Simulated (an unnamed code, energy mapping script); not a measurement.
# CrI2 in a distorted CdI2 structure: energy mapping under HSE06, part 2 of 2

How strongly do the moments of CrI2 in a distorted CdI2 structure couple under HSE06? The plan is to run several orders and fit a Heisenberg model.

HSE06; plane waves, collinear spin, no spin–orbit coupling.

So far. Step 2 (Run 1 (parallel; cell A, 6 atoms)): The run ends ferromagnetic. Step 3 (Compensated +− start in cell A (6 atoms)): The run ends antiferromagnetic, 3.71 meV a magnetic atom above the parallel order of its cell.

## Step 4: Order 3: parallel, cell B of 6 atoms

The parallel order again, as the reference for this cell.

This run holds the same structure in another cell (a 4.052 → 4.218 Å, b 7.212 → 6.920 Å, α 116.4 → 115.1°, β 102.7 → 105.9°, γ 92.7 → 90.0°).

input.yaml

```yaml
crystal:
  lattice:
    - [2.109255083, -3.653278591, 0.0]
    - [5.992586833, 3.459876909, 0.101866766]
    - [-3.966880751, 0.145222253, 6.58134481]
  atoms:
    - { symbol: Cr, position: [0.0, 0.0, 0.0], spin: 3.0 }
    - { symbol: Cr, position: [0.5, 0.5, 0.0], spin: 3.0 }
    - { symbol: I, position: [0.623647718, 0.298460326, 0.247295435] }
    - { symbol: I, position: [0.123647718, 0.798460326, 0.247295435] }
    - { symbol: I, position: [0.376352282, 0.701539674, 0.752704565] }
    - { symbol: I, position: [0.876352283, 0.201539674, 0.752704565] }
magnetization:
  spin_polarized: true
kpoints:
  mp_grid: { grid: [4, 3, 4] }
hamiltonian:
  xc: hse06
scf:
  occupations: { method: fermi_dirac, width: 0.05 }
output:
  eigenvalues: true
```

Launch:

```sh
> dft run input.yaml --threads 4 --pin off --max-ram 8192MiB --backend cpu --events-out ev --progress --plain --runs-dir out
```

Numbers of over 12 decimals in the logs are rounded to 6 here.

Output:

```text
[...]
Crystal: 6 atoms, lattice volume = 193.557 Å³
Basis set: ecut = 420 eV, 3783 PW (Γ)
Bands: 62, of which v1, the nominal top of the filled ones, is band 48 counted from 1 (47 counted from 0)
Symmetry: 8 space group operations
[...]
k-points: 17 of 48
[...]
Starting moments: Σ|m| = 6 μB on 2 of 6 sites
[...]
--- Band table (eV; the first three rows and the last of 34) ---
  k-point 0 ↑: bands = [... 44 lower, 4.5058, 4.8749, 5.0253, 5.7248, 5.7767, 5.9451, 6.5823, 6.9166, ... 10 higher]
  k-point 1 ↑: bands = [... 44 lower, 4.4891, 4.9233, 5.0359, 5.3160, 5.6834, 5.6837, 6.7603, 7.0128, ... 10 higher]
  k-point 2 ↑: bands = [... 44 lower, 4.4718, 4.5413, 5.0848, 5.1312, 5.6003, 5.6023, 6.9342, 7.0988, ... 10 higher]
  k-point 16 ↓: bands = [... 44 lower, 10.1939, 10.1987, 11.0633, 11.0726, 11.4977, 11.6917, 12.0021, 12.0883, ... 10 higher]
[key lines of the parts left out:]
Magnetization: 8.0000 μB (52.0000 up, 44.0000 down)
Free energy (F): -36827.848486 eV
Fermi energy:    7.782607 eV
```

Run time: 3.5 min. Hardware: 4 threads of Arm Neoverse V1, shared host; peak memory 4.5 GiB.

The run ends ferromagnetic. For each magnetic atom its energy differs from the parallel run of the first cell by 4.88 meV, an error that one common reference would have brought in.

## Step 5: Compensated +− start in cell B (6 atoms)

This order reverses 4 of the 4 neighbours at 4.05 Å and 0 of the 2 neighbours at 4.22 Å, counted for an average magnetic atom.

input.yaml: that of step 4 with these lines changed.

```diff
@@ -7,3 +7,3 @@
     - { symbol: Cr, position: [0.0, 0.0, 0.0], spin: 3.0 }
-    - { symbol: Cr, position: [0.5, 0.5, 0.0], spin: 3.0 }
+    - { symbol: Cr, position: [0.5, 0.5, 0.0], spin: -3.0 }
     - { symbol: I, position: [0.623647718, 0.298460326, 0.247295435] }
```

Output:

```text
[...]
Crystal: 6 atoms, lattice volume = 193.557 Å³
Basis set: ecut = 420 eV, 3783 PW (Γ)
Bands: 62, of which v1, the nominal top of the filled ones, is band 48 counted from 1 (47 counted from 0)
Symmetry: 4 space group operations
[...]
k-points: 17 of 48
[...]
Starting moments: Σ|m| = 6 μB on 2 of 6 sites
[...]
--- Band table (eV; the first three rows and the last of 34) ---
  k-point 0 ↑: bands = [... 44 lower, 5.7027, 5.7853, 5.9464, 6.5498, 9.1072, 10.6087, 10.7755, 11.3884, ... 10 higher]
  k-point 1 ↑: bands = [... 44 lower, 5.2625, 5.6797, 5.6971, 6.6685, 9.1603, 10.5197, 10.6470, 11.3839, ... 10 higher]
  k-point 2 ↑: bands = [... 44 lower, 5.3495, 5.5917, 5.6085, 6.7795, 9.1544, 10.4326, 10.6536, 11.3828, ... 10 higher]
  k-point 16 ↓: bands = [... 44 lower, 4.9040, 5.1052, 5.1665, 6.4971, 8.9570, 10.5741, 10.9175, 11.0498, ... 10 higher]
[key lines of the parts left out:]
Magnetization: 0.0000 μB (48.0000 up, 48.0000 down)
Free energy (F): -36827.874170 eV
Fermi energy:    7.731276 eV
```

Elapsed: 3.6 min, on 4 threads; peak memory 4.6 GiB; 14 min of CPU time.

The run ends antiferromagnetic, 12.84 meV a magnetic atom below the parallel order of its cell.

## Step 6: From energies to couplings

Each energy difference is a sum of couplings weighted by the pairs that the order reverses. A few near shells are fitted to the differences by least squares. Energies are those extrapolated to zero occupation width, not the free energies F.

Energies from the parallel order of the same cell:

```
                   order  atoms  energy (meV a magnetic atom)  moments (μB)  moments kept as typed  opposed neighbours at 4.05, 4.22 Å
      parallel in cell A      6                          0.00          3.71                    yes                                0, 0
compensated +− in cell A      6                          3.71          3.69                    yes                                2, 2
      parallel in cell B      6                          0.00          3.71                    yes                                0, 0
compensated +− in cell B      6                        -12.84          3.69                    yes                                4, 0
```

Fitted to E = −Σ J e·e over ordered pairs of unit vectors (J > 0 favours parallel moments):

```
 pair  distance (Å)  neighbours  J (meV)
Cr–Cr          4.05           4    -1.61
Cr–Cr          4.22           2     2.53
```

These orders cannot tell some unfitted shells from fitted ones: the value at 4.05 Å holds J(4.05) + 0.5 J(6.63) + J(7.21) and the value at 4.22 Å holds J(4.22) + 0.5 J(6.63) + J(6.92); other unfitted shells add to the values wholly or in part. No temperature is drawn.

Limits of this fit: open shells started apart; the parallel runs differ by 4.9 meV between cells, so mesh or basis is not converged.

## Step 7: Comparison

The first set of orders, under PBE+U (3.5 eV), took 3.2 min of CPU time summed over its finished orders (seed run apart), these 64 min.

```
        quantity  this set  first set
J at 4.05 Å, meV     -1.61     -0.650
J at 4.22 Å, meV      2.53       4.43
```

The coupling that led in the first set goes from 4.43 to 2.53 meV.

## Step 8: Results

```
lowest order tried                                              : compensated +− in cell B
largest fitted value (a combination of shells), Cr–Cr at 4.22 Å : 2.53 meV
```

What this shows: Of the orders tried, CrI2 in a distorted CdI2 structure prefers the order “compensated +− in cell B” under HSE06, with 4 of 4 neighbours at 4.05 Å and 0 of 2 neighbours at 4.22 Å opposed. How the layers stack magnetically is not fixed by these couplings. Orders that were not tried, spirals among them, may lie lower. The coupling at 4.22 Å is 0.57 times that of the first set, at 20 times the CPU time. The largest fitted value is 2.5 meV, at 4.22 Å. It is a combination of shells that these orders cannot split, so neither its size nor its sign can be laid on that pair alone. The orders also reverse pairs at 6.63, 6.92 and 7.21 Å, which are not fitted, so the fitted values hold their part too. No fitted order reverses the pairs at 8.10 Å, so their coupling is unknown and is set to zero in the model. 2 energy differences fix 2 couplings with none to spare, so the fit tests nothing. In the fitted orders moments change by up to 0.51 % against the parallel run of the same cell, so their size stays put. With a near shell that the orders cannot separate, no temperature is given. The fit is in doubt: open shells started apart and the parallel runs differ by 4.9 meV between cells, so mesh or basis is not converged. The couplings are then rough, the small ones most of all. The cell was built from a prototype and relaxed; a distortion that needs a larger cell, or another structure that the compound may prefer, is not captured.

[Logs and program files are shortened in this print: banners, set-up blocks, solver, clock and traceback lines can be left out without a mark of their own.]

[Logs are printed without paths, hosts, clocks, repeated set-up lines and the standing remarks that a program may print on its own settings, such as how far it seeks lower states.]

[Hosts, paths, dates, database ids (printed as entryN), source tags and the programs' standing remarks are cut or masked in the printed files.]

[Where a cell is said to come from a database of computed structures, the database is the Materials Project.]
